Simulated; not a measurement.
# B on Rh(111), ontop start, 2x2 cell: photoemission fingerprints

What would XPS and UPS show for B on Rh(111), ontop start, 2x2 cell?

Main program and level: unnamed code; DFT, PBE, plane-wave PAW, scalar-relativistic; PAW set soft_1, in the first sound run; inputs show where later runs differ.

Report form: the programs' logs are mostly left out.

### 1. The starting structure

The cell holds 4 atoms: 4 Rh. Its edges and angles: a = 2.708 Å, b = 2.708 Å, c = 21.634 Å, α = 90.0°, β = 90.0°, γ = 60.0°. It derives from Rh. Vacuum lies along c.

### 2. The clean face

The clean face is the reference for what the added atoms change.

Input file input.yaml:

```yaml
crystal:
  lattice:
    - [2.7082189719, 0.0, 0.0]
    - [1.354109486, 2.3453864287, 0.0]
    - [0.0, 0.0, 21.633754593]
  atoms:
    - { symbol: Rh, position: [0.0, 0.0, 0.65331954] }
    - { symbol: Rh, position: [0.666666667, 0.666666667, 0.551106513] }
    - { symbol: Rh, position: [0.333333333, 0.333333333, 0.448893487] }
    - { symbol: Rh, position: [0.0, 0.0, 0.34668046] }
kpoints:
  mp_grid: { grid: [18, 18, 1] }
scf:
  occupations: { method: fermi_dirac, width: 0.05 }
  n_extra_bands: 12
hamiltonian:
  xc: pbe
  pseudopotentials: { kind: paw, paw: { folder: soft_1 } }
output:
  forces: true
  write_potential: true
  volumetric_format: []
  dos:
    projected: true
    de: 0.05
    e_range: [-30, 12]
    method: { smearing: { sigma: 0.1, scheme: gaussian } }
efield:
  axis: 3
  dipole_correction: true
relax:
  f_tol: 0.03
  max_steps: 50
  constraints: [{ sites: [2, 3] }]
```

On the command line:

```
dft run input.yaml --threads 8 --pin off --max-ram 40960MiB --backend cuda --events-out ev --progress --plain --runs-dir out
```

Wall time 3.5 s (1 × NVIDIA GB200 with 8 threads of Arm Neoverse V2, shared host); peak memory 1.2 GiB.

Relaxation path:

| step | energy less that of the first step (eV) | largest force component (eV/Å) |
| --- | --- | --- |
| 1 | 0.0000 | 0.2529 |
| 2 | -0.0059 | 0.2348 |
| 3 | -0.0119 | 0.0119 |
| 4 | -0.0119 | 0.0117 |

Forces are held to the 6 operations that the run works with; a distortion that breaks them can't arise in this run.

The atoms that moved most (Å):

| atom | dx | dy | dz | length |
| --- | --- | --- | --- | --- |
| Rh1 | 0.000 | 0.000 | -0.077 | 0.077 |
| Rh2 | 0.000 | 0.000 | -0.047 | 0.047 |

Final coordinates:

```cif
data_structure
_symmetry_space_group_name_H-M 'P 1'
_symmetry_Int_Tables_number 1
_cell_length_a 2.7082
_cell_length_b 2.7082
_cell_length_c 21.6338
_cell_angle_alpha 90.000
_cell_angle_beta 90.000
_cell_angle_gamma 60.000
_cell_volume 137.41
loop_
_atom_site_label
_atom_site_type_symbol
_atom_site_fract_x
_atom_site_fract_y
_atom_site_fract_z
_atom_site_occupancy
Rh1 Rh 0.00000 0.00000 0.64974 1
Rh2 Rh 0.66667 0.66667 0.54893 1
Rh3 Rh 0.33333 0.33333 0.44889 1
Rh4 Rh 0.00000 0.00000 0.34668 1
```

This step gave:

```
free energy                                    : -25610.1353 eV
energy at zero smearing                        : -25610.1079 eV
smearing term TS                               : 0.05497 eV
Fermi energy                                   : 5.899 eV
symmetry operations                            : 6
zero of energy                                 : Fermi level
share of occupied states in no projected shell : 0.0113 of the occupied states in the window
DOS at the Fermi level                         : 6.622 states/eV/cell
work function, upper face                      : 5.143 eV
work function, lower face                      : 5.157 eV
```

The DOS has structure finer than the step of the table below, so its rows give means over 0.5 eV, whole bins alone (the curve runs from -9.07 to 9.32 eV). Peaks (eV: height): total -2.77: 9.81, -1.48: 8.04, -0.57: 8.27, 0.23: 9.13; Rh 4d -2.77: 9.33, -1.48: 7.56, -0.57: 7.71, 0.23: 8.56; Rh 5s -5.17: 1.10, 2.52: 0.987, 3.42: 0.973, 4.83: 0.997; Rh 5p* 6.83: 2.07, 7.83: 2.29, 8.32: 2.24, 9.03: 1.93.

* holds the states left over by the projection beside any projected weight of its own. The DOS by E, zero at the Fermi level; means over each step; values in states/eV/cell:

| E (eV) | total | Rh 4d | Rh 5s | Rh 5p* |
| --- | --- | --- | --- | --- |
| -8.0 | 0 | 0 | 0 | 0 |
| -7.5 | 0.0609 | 4.6e-4 | 0.0598 | 6.4e-4 |
| -7.0 | 0.216 | 0.00301 | 0.210 | 0.00338 |
| -6.5 | 0.279 | 0.0156 | 0.257 | 0.00620 |
| -6.0 | 1.05 | 0.550 | 0.489 | 0.0151 |
| -5.5 | 4.50 | 3.50 | 0.964 | 0.0439 |
| -5.0 | 6.25 | 5.28 | 0.909 | 0.0689 |
| -4.5 | 5.29 | 4.71 | 0.505 | 0.0777 |
| -4.0 | 5.60 | 5.24 | 0.263 | 0.0929 |
| -3.5 | 4.45 | 4.17 | 0.219 | 0.0650 |
| -3.0 | 7.19 | 6.79 | 0.286 | 0.109 |
| -2.5 | 8.32 | 7.85 | 0.337 | 0.126 |
| -2.0 | 6.43 | 5.83 | 0.461 | 0.136 |
| -1.5 | 6.83 | 6.37 | 0.337 | 0.124 |
| -1.0 | 5.72 | 5.37 | 0.256 | 0.0929 |
| -0.5 | 7.08 | 6.64 | 0.337 | 0.105 |
| 0.0 | 6.87 | 6.42 | 0.351 | 0.0926 |
| 0.5 | 6.84 | 6.56 | 0.235 | 0.0493 |
| 1.0 | 2.21 | 1.67 | 0.470 | 0.0735 |
| 1.5 | 0.850 | 0.362 | 0.366 | 0.122 |
| 2.0 | 1.25 | 0.466 | 0.561 | 0.219 |
| 2.5 | 1.32 | 0.360 | 0.656 | 0.308 |
| 3.0 | 0.776 | 0.192 | 0.335 | 0.249 |
| 3.5 | 1.55 | 0.291 | 0.707 | 0.555 |
| 4.0 | 1.06 | 0.150 | 0.405 | 0.509 |
| 4.5 | 0.932 | 0.114 | 0.345 | 0.472 |
| 5.0 | 1.65 | 0.138 | 0.451 | 1.06 |
| 5.5 | 1.53 | 0.0736 | 0.273 | 1.18 |
| 6.0 | 1.47 | 0.0551 | 0.157 | 1.26 |
| 6.5 | 1.21 | 0.0289 | 0.0933 | 1.08 |
| 7.0 | 1.56 | 0.0325 | 0.137 | 1.39 |
| 7.5 | 1.50 | 0.0223 | 0.133 | 1.35 |
| 8.0 | 2.68 | 0.0621 | 0.752 | 1.87 |
| 8.5 | 2.55 | 0.0465 | 0.608 | 1.90 |
| 9.0 | 2.32 | 0.0542 | 0.516 | 1.75 |

The planar mean, electrostatic potential oscillates, so the rows of the table below give means over windows of 1 Å about each position, cut where the curve ends. Its maxima inside the range that stand out by 2 % of the span (Å: eV): 8.7: -0.484, 10.8: -1.07, 13.0: -0.673. Its minima: 7.5: -23.7, 9.7: -23.9, 11.8: -23.9, 14.0: -23.5.

From the Fermi level. Table of planar mean, electrostatic potential by z; means over each step:

| z (Å) | planar mean, electrostatic potential (eV) |
| --- | --- |
| 0 | 5.15 |
| 1 | 5.16 |
| 2 | 5.16 |
| 3 | 5.16 |
| 4 | 5.15 |
| 5 | 5.05 |
| 6 | 3.60 |
| 7 | -12.8 |
| 8 | -13.1 |
| 9 | -8.71 |
| 10 | -17.8 |
| 11 | -6.30 |
| 12 | -19.8 |
| 13 | -4.54 |
| 14 | -19.8 |
| 15 | -2.61 |
| 16 | 4.66 |
| 17 | 5.11 |
| 18 | 5.14 |
| 19 | 5.14 |
| 20 | 5.14 |
| 21 | 5.15 |

The spectra weight each projected shell by its atomic cross section (Dirac–Hartree–Slater) and angular factor, for unpolarised light with the analyser at 60° from the beam. Broadening, on top of any smearing of the DOS itself: a Gaussian of 0.2 eV and a Lorentzian of 0.2 eV plus 0.03 times the binding energy (full widths), Fermi edge at 300 K. Each atom is damped by exp[−depth/(λ cos θ)], θ = 0° from the normal, λ from the universal curve. Curves are cut 10 eV under the photon energy, above any shell that the free atom's threshold puts out of reach, or at the lower edge of the window: 9.1 eV at 21.2 eV, 9.1 eV at 40.8 eV, 9.1 eV at 1486.7 eV and 9.1 eV at 8047.8 eV. Dipole terms alone, which is rough above 3 keV; no background, satellites or final-state effects.

Share of each shell in the spectrum's area (%), by photon energy:

| shell | 21.2 eV | 40.8 eV | 1486.7 eV | 8047.8 eV |
| --- | --- | --- | --- | --- |
| Rh 5s | 0.1 | 0.1 | 1.6 | 14.6 |
| Rh 4d | 99.9 | 99.9 | 98.3 | 85.0 |

Cross sections used, in Mb an electron:

| shell | 21.2 eV | 40.8 eV | 1486.7 eV | 8047.8 eV |
| --- | --- | --- | --- | --- |
| Rh 5s | 0.015 | 0.024 | 2.5e-4 | 9.4e-6 |
| Rh 4d | 3.0 | 3.3 | 0.0015 | 5.4e-6 |

At the Fermi level the DOS is 6.62 states/eV a cell, and on the broadened curves Rh 4d holds 93 % of the total there.

### 3. Relaxation

System of this step: BRh16. The cell holds 17 atoms: 1 B and 16 Rh. Cell: a = 5.416 Å, b = 5.416 Å, c = 23.584 Å, α = 90.0°, β = 90.0°, γ = 60.0°. It derives from Rh. How the cell was made: adsorbate; added: B; site: ontop; coverage 0.25 monolayer; cell: 2x2; on one face. Regions: ad, 1 atom (1 B); L1, 4 atoms (4 Rh); L2, 4 atoms (4 Rh); L3, 4 atoms (4 Rh); rest, 4 atoms (4 Rh). Vacuum lies along c.

Levels and vacuum steps follow bond lengths, so the atoms are relaxed first. 8 atoms are held to stand for the bulk. A dipole correction cancels the field between unlike faces.

Input file input.yaml:

```yaml
crystal:
  lattice:
    - [5.4164379439, 0.0, 0.0]
    - [2.7082189719, 4.6907728574, 0.0]
    - [0.0, 0.0, 23.583754593]
  atoms:
    - { symbol: B, position: [0.002836669, 0.0, 0.681984479] }
    - { symbol: Rh, position: [0.0, 0.0, 0.599300444] }
    - { symbol: Rh, position: [0.5, 0.0, 0.599300444] }
    - { symbol: Rh, position: [0.0, 0.5, 0.599300444] }
    - { symbol: Rh, position: [0.5, 0.5, 0.599300444] }
    - { symbol: Rh, position: [0.833333333, 0.333333333, 0.505538803] }
    - { symbol: Rh, position: [0.333333333, 0.333333333, 0.505538803] }
    - { symbol: Rh, position: [0.833333333, 0.833333333, 0.505538803] }
    - { symbol: Rh, position: [0.333333333, 0.833333333, 0.505538803] }
    - { symbol: Rh, position: [0.166666667, 0.166666667, 0.411777162] }
    - { symbol: Rh, position: [0.666666667, 0.166666667, 0.411777162] }
    - { symbol: Rh, position: [0.166666667, 0.666666667, 0.411777162] }
    - { symbol: Rh, position: [0.666666667, 0.666666667, 0.411777162] }
    - { symbol: Rh, position: [0.0, 0.0, 0.318015521] }
    - { symbol: Rh, position: [0.5, 0.0, 0.318015521] }
    - { symbol: Rh, position: [0.0, 0.5, 0.318015521] }
    - { symbol: Rh, position: [0.5, 0.5, 0.318015521] }
kpoints:
  mp_grid: { grid: [6, 6, 1] }
scf:
  occupations: { method: fermi_dirac, width: 0.05 }
  n_extra_bands: 14
hamiltonian:
  xc: pbe
  pseudopotentials: { kind: paw, paw: { folder: soft_1 } }
output:
  forces: true
  write_potential: true
  volumetric_format: []
efield:
  axis: 3
  dipole_correction: true
relax:
  f_tol: 0.03
  max_steps: 45
  constraints: [{ sites: [9, 10, 11, 12, 13, 14, 15, 16] }]
```

Run time: 16 s. Hardware: 1 × NVIDIA GB200 with 8 threads; peak memory 1.5 GiB; 54 s of CPU time.

Relaxation path:

| step | energy less that of the first step (eV) | largest force component (eV/Å) |
| --- | --- | --- |
| 1 | 0.0000 | 2.2923 |
| 2 | -0.1711 | 1.4986 |
| 3 | -0.2359 | 0.4980 |
| 4 | -0.2777 | 0.2474 |
| 5 | -0.3626 | 0.4557 |
| 6 | -0.5312 | 0.7631 |
| 7 | -0.8126 | 1.1267 |
| 8 | -1.2027 | 1.3468 |
| 9 | -1.5981 | 0.8126 |
| 10 | -1.7438 | 0.7759 |
| 11 | -1.8776 | 0.6017 |
| 12 | -2.0458 | 0.7981 |
| 13 | -2.1910 | 0.5491 |
| 14 | -2.2473 | 0.0215 |
| 15 | -2.2473 | 0.0222 |

The atoms that moved most (Å):

| atom | dx | dy | dz | length |
| --- | --- | --- | --- | --- |
| B1 | 1.341 | -0.767 | -0.843 | 1.760 |
| Rh4 | 0.003 | 0.008 | -0.084 | 0.085 |
| Rh3 | 0.057 | 0.041 | -0.009 | 0.070 |
| Rh2 | -0.055 | 0.041 | -0.003 | 0.069 |
| Rh5 | 0.001 | -0.051 | -0.005 | 0.051 |
| Rh7 | -0.013 | 0.012 | -0.037 | 0.041 |
| Rh8 | 0.000 | -0.012 | -0.038 | 0.040 |
| Rh6 | 0.014 | 0.012 | -0.035 | 0.040 |

Numbers from this step:

```yaml
free_energy: -102596.5439 eV
energy_at_zero_smearing: -102596.4327 eV
smearing_term_ts: 0.2223 eV
fermi_energy: 5.053 eV
symmetry_operations: 1
work_function_upper_face: 5.424 eV
work_function_lower_face: 5.145 eV
```

The relaxation ends 132 meV an atom lower, with a largest force component of 0.022 eV/Å on the free atoms. Between step 2 and this run (17 atoms) the value for the work function, upper face moves from 5.14 eV to 5.42 eV (+5 %).

### 4. Layer-resolved bands, DOS and potential

The main run: bands along the zone's path, each state's share in the top and middle regions, the DOS and the planar potential. The cell holds 4 small cells, so the bands are unfolded.

Input file input.yaml:

```yaml
crystal:
  lattice:
    - [5.4164379439, 0.0, 0.0]
    - [2.7082189719, 4.6907728574, 0.0]
    - [0.0, 0.0, 23.583754593]
  atoms:
    - { symbol: B, position: [0.3321996881, -0.1635214961, 0.6462372715] }
    - { symbol: Rh, position: [-0.0145517395, 0.0087582183, 0.5991850687] }
    - { symbol: Rh, position: [0.5061400645, 0.0086843583, 0.598939089] }
    - { symbol: Rh, position: [-0.0003124229, 0.5016409666, 0.5957207546] }
    - { symbol: Rh, position: [0.5056660636, 0.4891185549, 0.5990734354] }
    - { symbol: Rh, position: [0.8345989356, 0.3357992428, 0.5040402815] }
    - { symbol: Rh, position: [0.3297457736, 0.3357855594, 0.5039725694] }
    - { symbol: Rh, position: [0.8346415567, 0.8307641728, 0.5039266822] }
    - { symbol: Rh, position: [0.332771616, 0.8344646153, 0.5043836311] }
    - { symbol: Rh, position: [0.166666667, 0.166666667, 0.411777162] }
    - { symbol: Rh, position: [0.666666667, 0.166666667, 0.411777162] }
    - { symbol: Rh, position: [0.166666667, 0.666666667, 0.411777162] }
    - { symbol: Rh, position: [0.666666667, 0.666666667, 0.411777162] }
    - { symbol: Rh, position: [0.0, 0.0, 0.318015521] }
    - { symbol: Rh, position: [0.5, 0.0, 0.318015521] }
    - { symbol: Rh, position: [0.0, 0.5, 0.318015521] }
    - { symbol: Rh, position: [0.5, 0.5, 0.318015521] }
kpoints:
  mp_grid: { grid: [12, 12, 1] }
scf:
  occupations: { method: fermi_dirac, width: 0.05 }
  n_extra_bands: 16
hamiltonian:
  xc: pbe
  pseudopotentials: { kind: paw, paw: { folder: soft_1 } }
output:
  forces: true
  write_potential: true
  volumetric_format: []
  dos:
    projected:
      site_lists:
        adsorbate: [0]
        layer_1: [1, 2, 3, 4]
        layer_2: [5, 6, 7, 8]
        layer_3: [9, 10, 11, 12]
        other_layers: [13, 14, 15, 16]
    de: 0.05
    e_range: [-30, 12]
    method: { smearing: { sigma: 0.15, scheme: gaussian } }
  eigenstates:
    kpoints:
      - [0.33333333, -0.33333333, 0.0]
      - [0.25, -0.375, 0.0]
      - [0.16666667, -0.41666667, 0.0]
      - [0.08333333, -0.45833333, 0.0]
      - [0.0, 0.5, 0.0]
      - [-0.08333333, 0.45833333, 0.0]
      # [... 29 more points ...]
      - [0.25, 0.5, 0.0]
      - [0.29166667, -0.41666667, 0.0]
    e_range: [-8.0, 4.0]
    unfold:
      supercell_matrix: [[2, 0, 0], [0, 2, 0], [0, 0, 1]]
      layers:
        axis: 3
        edges: [0.148407, 0.434928, 0.435028, 0.564112, 0.564212, 0.815844]
efield:
  axis: 3
  dipole_correction: true
```

Run time: 8.8 s. Hardware: 1 × NVIDIA GB200 with 8 threads; peak memory 4.5 GiB.

This step gave:

| Quantity | Value |
| --- | --- |
| free energy | -102596.5437 eV |
| energy at zero smearing | -102596.4278 eV |
| smearing term TS | 0.2319 eV |
| Fermi energy | 5.059 eV |
| share of occupied states in no projected shell | 0.0111 of the occupied states in the window |
| DOS at the Fermi level | 28.12 states/eV/cell |
| work function, upper face | 5.417 eV |
| work function, lower face | 5.143 eV |

A(k,E), total over k along the path and E. Zero: Fermi level.

Values in eV⁻¹, 12 rows by 16 columns, each cell a mean:
```
0.7 2.0 2.1 1.5 0.9 1.3 2.2 1.8 1.8 1.8 2.0 4.7 4.9 3.2 1.5 0.6
4.0 2.1 2.2 3.9 2.5 2.7 3.9 3.2 2.4 2.3 4.6 4.7 3.5 4.1 4.1 4.3
2.1 2.9 2.6 3.1 3.7 3.8 4.1 4.2 2.9 3.8 4.4 2.5 1.7 2.6 2.3 1.9
2.7 2.5 2.5 3.1 4.5 3.4 2.7 2.8 4.5 4.8 3.4 2.3 2.2 2.0 3.0 2.8
3.4 3.8 3.7 3.2 4.4 5.0 3.8 4.2 5.7 4.9 2.8 2.1 1.8 2.5 2.6 3.2
4.2 3.2 3.5 4.4 4.3 7.0 9.3 8.7 5.0 3.4 3.9 3.2 3.1 2.8 3.4 4.0
3.5 4.2 3.6 3.3 3.8 2.3 0.9 1.3 3.1 2.8 1.4 1.1 1.2 1.5 2.5 3.4
4.5 3.6 4.1 4.4 2.4 0.7 0.4 0.4 1.2 3.0 2.6 2.0 1.5 2.5 3.8 4.8
1.2 2.3 2.6 1.7 2.0 2.1 1.3 1.7 2.3 2.3 3.4 3.3 3.3 3.6 3.0 1.3
0.1 0.1 0.1 0.5 1.0 1.1 2.1 1.7 0.8 1.4 1.2 2.3 2.9 1.7 0.2 0.1
0.0 0.0 0.0 0.1 0.4 1.0 0.3 0.5 1.0 0.1 0.1 0.1 0.1 0.1 0.1 0.0
0.3 0.3 0.3 0.4 0.5 0.3 1.0 0.7 0.3 0.4 0.2 0.1 0.1 0.0 0.2 0.3
```
Columns: k along the path (Å⁻¹) from 0 to 3.66; rows upwards: E (eV) from -7.7 to 1.08.

A(k,E), top over k along the path and E. Zero: Fermi level.

Ten even steps from '_' (0.01 eV⁻¹) to '@' (2.58 eV⁻¹), each cell a mean:
```
__________......__....______....____......--++++::__________
__....::::::........::::::::::..........--**==--==--::....__
------::::::--..::----------::::::::::::**==--::--------::--
==--..__..::==--::::::--==------::::--++==::::----::::----==
....::::::::--++----==--::--==--::--========::::::==::......
....::::::::..::::::--======--::::--==----........::--::::..
--::--::::::----==++--::....::==++++==++::::::::::::==::::--
....::::::::::--++==------------++++++----------::....--....
--------==----==------::....--====----::..::......--::::----
++****==++========****************++==--::..........--++**++
@@++------==++==----**%%@@@@##==::::::--::::::::::::::::==%%
..::::::------==--==--::::::--==--::........::::::::....::..
::--==++==--------..............::::::::..________..::----::
..::::::::----::::..__________....----::::..........====::..
::..............::::..........::::::::--::::::..::----::::::
__............__....::::..::::::......::--==----==--::..____
______________________......__________..::::::::::::..______
____________________________________________....____________
____________________________________________________________
____________________________________________________________
____________________________________________________________
..............::::______________::::::..______________......
```
Columns: k along the path (Å⁻¹) from 0 to 3.66; rows upwards: E (eV) from -7.7 to 1.08.

A(k,E), middle over k along the path and E. Zero: Fermi level.

Ten even steps from '_' (0.01 eV⁻¹) to '@' (3.49 eV⁻¹), each cell a mean:
```
______..__..________..________..__________::..::..__________
..::------::..__......::::..::::..::::::--==++++++==--::::..
++--::....::--..::::..::..::............++++------==----==++
....______..--::........::............==--..........::::....
____..::......--::::::::--::::::..::----::....__..........__
::::::::::......::::--==**++--::::::--::..____..........::::
==----::::::------::--::..::::--------::....::::....::::::==
______......::::--::::......::::--==::....::::::::..__..____
____..::::------==++::::....::==**====::::::____..::::....__
::::::......::--==**@@%%%%%%%%##++==--==++------::::----::::
::::::------::::::::**@@@@@@##==....----::--------::::::::::
--::....::::::::--++--..____::====--::____..__......__..::--
====++++--::::----..____________::::......________..::----==
--++==::--++**--..________________--::..............::--++--
##++++++++==--==::..____________..::::::......__......++**%%
__..--======::..::....______....::--------::......--++--::__
____________..::__::..______..::..__--==********##**--______
______________....__::--::::::____--..____..----::__________
________________....____..______::__________________________
__________________..::______..::____________________________
______________________::::::..______________________________
____________________________________________________________
```
Columns: k along the path (Å⁻¹) from 0 to 3.66; rows upwards: E (eV) from -7.7 to 1.08.

(Part 1 of 3 ends here.)

[Logs are printed without paths, hosts, clocks, repeated set-up lines and the standing remarks that a program may print on its own settings, such as how far it seeks lower states.]

[Hosts, paths, dates, database ids (printed as entryN), source tags and the programs' standing remarks are cut or masked in the printed files.]

[Maps of the electrostatic potential energy from the program leave out the sawtooth potential of an applied field or a dipole correction, so their vacuum need not be flat; work functions include it.]
